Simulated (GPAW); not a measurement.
# A GW chain in GPAW: BeSe (honeycomb monolayer), part 2 of 2

Aim: the G0W0 gap of BeSe (honeycomb monolayer) on LDA, step by step.

GPAW 26.7.0; LDA and many-body steps on it, plane waves. Known limits of the many-body steps: not at the basis limit; no spin-orbit coupling.

So far. Step 3 (Ground state): The gap is indirect, with the least direct gap 0.04 eV higher. Step 4 (Empty states on the mesh, 12×12×1 mesh, 303 bands): On this mesh the gap is 3.844 eV.

**5. Screening and self-energy, 12×12×1 mesh, 136 bands, screening to 60 eV**

G0W0 replaces the xc potential by the self-energy, built once from these orbitals. Only a window of levels is corrected, while the sums run over the empty bands that the input names.

This step: G0W0 on LDA, plane waves, PAW.

run.py reads:

```python
import json
import numpy as np
from gpaw.mpi import world
from gpaw.response.g0w0 import G0W0

gw = G0W0('full.gpw',
    filename='gw',
    kpts=[0, 9, 18],
    bands=(2, 6),
    ecut=60,
    nbands=136,
    truncation='2D',
    integrate_gamma='sphere',
    q0_correction=True,
    frequencies={'type': 'nonlinear', 'domega0': 0.15, 'omega2': 15.0},
    eta=0.1,
    nblocksmax=True)
gw.calculate()
res = {mode: {k: v for k, v in r.items() if k != 'sigma_eskwn'}
       for mode, r in gw.all_results.items()}

if world.rank == 0:
    with open('result.json', 'w') as f:
        json.dump(res, f, default=lambda x: x.tolist())
```

Command:

```
$ mpirun -n 8 gpaw python run.py
```

Numbers of over 12 decimals in the logs are rounded to 6 here.

Output:

```text
Using integrator: PointIntegrator
NonLinearFrequencyDescriptor(from 0.000 to 73.866 eV, 163 points)
Nonperiodic BCs:  [False False  True]
Using integrator: PointIntegrator
NonLinearFrequencyDescriptor(from 0.000 to 73.866 eV, 163 points)
Nonperiodic BCs:  [False False  True]
Applying analytical 2D correction to W:
    Evaluating Gamma point contribution to W on a 11x11x1 grid
  ___  _ _ _
 |   || | | |
 | | || | | |
 |__ ||_____|
 |___|

BZ k-points: Symmetries present (total): 6

  [... matrices ...]
144 k-points: 12 x 12 x 1 Monkhorst-Pack grid + [1/24,1/24,0.000000]
19 k-points in the irreducible part of the Brillouin zone
       k-points in crystal coordinates                weights
   0:    -0.00000000   -0.00000000    0.00000000          1/144
   1:     0.08333333   -0.00000000    0.00000000          6/144
   2:     0.16666667   -0.08333333    0.00000000          6/144
   3:     0.16666667   -0.00000000    0.00000000          6/144
   4:     0.25000000   -0.08333333    0.00000000         12/144
   5:     0.25000000   -0.00000000    0.00000000          6/144
   6:     0.33333333   -0.16666667    0.00000000          6/144
   7:     0.33333333   -0.08333333    0.00000000         12/144
   8:     0.33333333   -0.00000000    0.00000000          6/144
   9:     0.33333333    0.33333333    0.00000000          2/144
          ...
  18:     0.50000000    0.50000000    0.00000000          3/144

Distributing spins, k-points and bands (1 x 3 x 4) over 1 process
Number of blocks: 8

Quasi particle states:
k-points (IBZ indices): [0, 9, 18]
Band range: (2, 6)
  [... matrices ...]
Computational parameters:
Plane wave cut-off: 60 eV
Number of bands: 136
Coulomb cutoff: 2D
Broadening: 0.1 eV

fxc modes: GW
Kernel: RPA
Using full-frequency real axis integration
Summing all q:

Calculating screened Coulomb potential
2D Coulomb truncation
NonLinearFrequencyDescriptor(from 0.000 to 73.866 eV, 163 points)
Removing empty qpoint cache files...

Calculating chi0 body with:
    Ground state adapter containing:
    Number of spins: 1
    Number of kpoints: 144
    Number of irreducible kpoints: 19
    Number of completely occupied states: 4
    Number of partially occupied states: 4
    Occupied states memory: 1.884155 M / cpu

    Linear response parametrization:
    q_c: [-2.0816681711721685e-17, -2.0816681711721685e-17, 0.0]
    Number of frequency points: 163
    Planewave cutoff: 60.0
    Number of bands: 136
    Number of planewaves: 135
    Broadening (eta): 0.1
    comm.size: 8
    kncomm.size: 1
    blockcomm.size: 8

    Memory estimate of potentially large arrays:
        chi0_wGG: 5.666113 M / cpu
Integrating chi0 body.

Symmetries of q_c:
    Direct symmetries (Uq -> q): 6
    Indirect symmetries (TUq -> q): 6
In total 12 allowed symmetries.

  [... matrices ...]
19 groups of equivalent kpoints. 86.805556% reduction.

Integral kind: spectral function
Integrating chi0 head and wings.

Symmetries of q_c:
    Direct symmetries (Uq -> q): 6
    Indirect symmetries (TUq -> q): 6
In total 12 allowed symmetries.

  [... matrices ...]
19 groups of equivalent kpoints. 86.805556% reduction.

Integral kind: spectral function wings

Calculating chi0 body with:
    Ground state adapter containing:
    Number of spins: 1
    Number of kpoints: 144
    Number of irreducible kpoints: 19
    Number of completely occupied states: 4
    Number of partially occupied states: 4
[... the further q-points ...]

Results:
f:      Occupation numbers
eps:     KS-eigenvalues [eV]
vxc:     KS vxc [eV]
exx:     Exact exchange [eV]
sigma:   Self-energies [eV]
dsigma:  Self-energy derivatives
Z:       Renormalization factors
qp:      QP-energies [eV]

k-point 0 (0): (-0.000, -0.000, 0.000)                GW
band       f     eps     vxc     exx   sigma  dsigma       Z      qp
                                                                   GW
   2   1.000  -4.102 -15.553 -18.032   1.321  -0.258   0.795  -5.021
   3   1.000  -4.102 -15.553 -18.032   1.321  -0.258   0.795  -5.021
   4   0.000   0.717  -7.925  -4.251  -2.323  -0.190   0.840   1.852
   5   0.000   2.415  -6.934  -3.851  -2.032  -0.171   0.854   3.312

k-point 1 (9): (0.333, 0.333, 0.000)                GW
band       f     eps     vxc     exx   sigma  dsigma       Z      qp
                                                                   GW
   2   1.000  -7.459 -13.607 -17.756   2.310  -0.350   0.741  -8.821
   3   1.000  -3.582 -14.099 -16.747   1.270  -0.274   0.785  -4.663
   4   0.000   0.305  -8.576  -3.995  -3.026  -0.258   0.795   1.540
   5   0.000   3.824  -6.780  -2.797  -2.698  -0.231   0.812   4.867

k-point 2 (18): (0.500, 0.500, 0.000)                GW
band       f     eps     vxc     exx   sigma  dsigma       Z      qp
                                                                   GW
   2   1.000  -5.589 -14.559 -17.615   1.682  -0.286   0.778  -6.658
   3   1.000  -3.911 -13.554 -16.309   1.312  -0.279   0.782  -5.039
   4   0.000   0.262  -8.495  -4.175  -2.817  -0.243   0.805   1.471
   5   0.000   1.076 -11.184  -6.450  -2.959  -0.239   0.807   2.508
```

It took 3.9 min on 8 MPI ranks of AMD EPYC 7R43, shared host; peak memory 3.4 GiB.

Numbers from this step:

```yaml
g0w0_gap_on_the_points_computed: 6.134 eV
least_direct_g0w0_gap_on_the_computed_points: 6.204 eV
z_at_the_valence_top: 0.7852
z_at_the_conduction_bottom: 0.8048
starting_gap_on_the_mesh: 3.844 eV
k_of_the_valence_top: 0.3333, 0.3333, 0
k_of_the_conduction_bottom: 0.5, 0.5, 0
```

The gap on the mesh goes from 3.84 eV to 6.13 eV, a correction of +2.29 eV.

Limits: finite bands, cutoff and mesh; no spin-orbit coupling. v1 is the top filled band, c1 the lowest empty one. Levels before and after the correction, in eV, zero at the valence-band top of each column:

```csv
,conduction bottom,valence top
Kohn-Sham,3.84,0.00
G0W0,6.13,0.00
```

```csv
,level,energy (eV)
Kohn-Sham,(0.333 0.333 0) v2,-3.878
Kohn-Sham,(0.333 0.333 0) v1,0.000
Kohn-Sham,(0.333 0.333 0) c1,3.887
Kohn-Sham,(0.333 0.333 0) c2,7.405
Kohn-Sham,(0.5 0.5 0) v2,-2.008
Kohn-Sham,(0.5 0.5 0) v1,-0.329
Kohn-Sham,(0.5 0.5 0) c1,3.844
Kohn-Sham,(0.5 0.5 0) c2,4.657
G0W0,(0.333 0.333 0) v2,-4.158
G0W0,(0.333 0.333 0) v1,0.000
G0W0,(0.333 0.333 0) c1,6.204
G0W0,(0.333 0.333 0) c2,9.531
G0W0,(0.5 0.5 0) v2,-1.995
G0W0,(0.5 0.5 0) v1,-0.376
G0W0,(0.5 0.5 0) c1,6.134
G0W0,(0.5 0.5 0) c2,7.171
```

**6. Where the time went**

Times are wall times on 8 MPI ranks of AMD EPYC 7R43, shared host, good to a factor of about two.

```csv
step,time,share,memory (GiB)
relaxation,31 s,7 %,1.7
ground state,7.1 s,2 %,1.3
empty states on the mesh,2.5 min,36 %,2.2
screening and self-energy,3.9 min,56 %,3.4
```

**7. Results**

| Item | Value |
| --- | --- |
| LDA gap | 3.84 eV, indirect (only 43 meV under the direct gap) |
| G0W0 gap on the mesh | 6.13 eV |
| GW settings | 12×12×1 mesh, 136 bands, screening to 60 eV, full frequency, Hilbert transform |
| known limits | not at the basis limit; no spin-orbit coupling |

**Reading.** G0W0 moves the gap on the mesh from 3.84 eV to 6.13 eV (+2.29 eV), with Z of 0.79 and 0.80 at the edges. Only 3 of the mesh's irreducible points were corrected, so a valley elsewhere could overtake. The dearest step here is «screening and self-energy». Bands and cutoff are finite, so the gap is not at the basis limit. The miss can reach some tenths of an eV and take either sign; the mesh is an error of its own. These stock PAW sets were not made for GW; the filled d or f shell of Se lies in the frozen core, which bears on start and correction. In the G0W0 run levels were corrected at 3 k points alone, so a gap called «on the mesh» is the least over those, and an edge elsewhere would be missed. The many-body steps are scalar-relativistic: spin-orbit coupling is not in them.

[Paths, hosts, dates, memory and timing lines, banners, echoed tables and standing remarks are left out of the program output.]

[Logs are printed without paths, hosts, clocks, repeated set-up lines and the standing remarks that a program may print on its own settings, such as how far it seeks lower states.]

[Runs of the session that timed out or met a known fault of the program may be left out.]

[Hosts, paths, dates, database ids (printed as entryN), source tags and the programs' standing remarks are cut or masked in the printed files.]
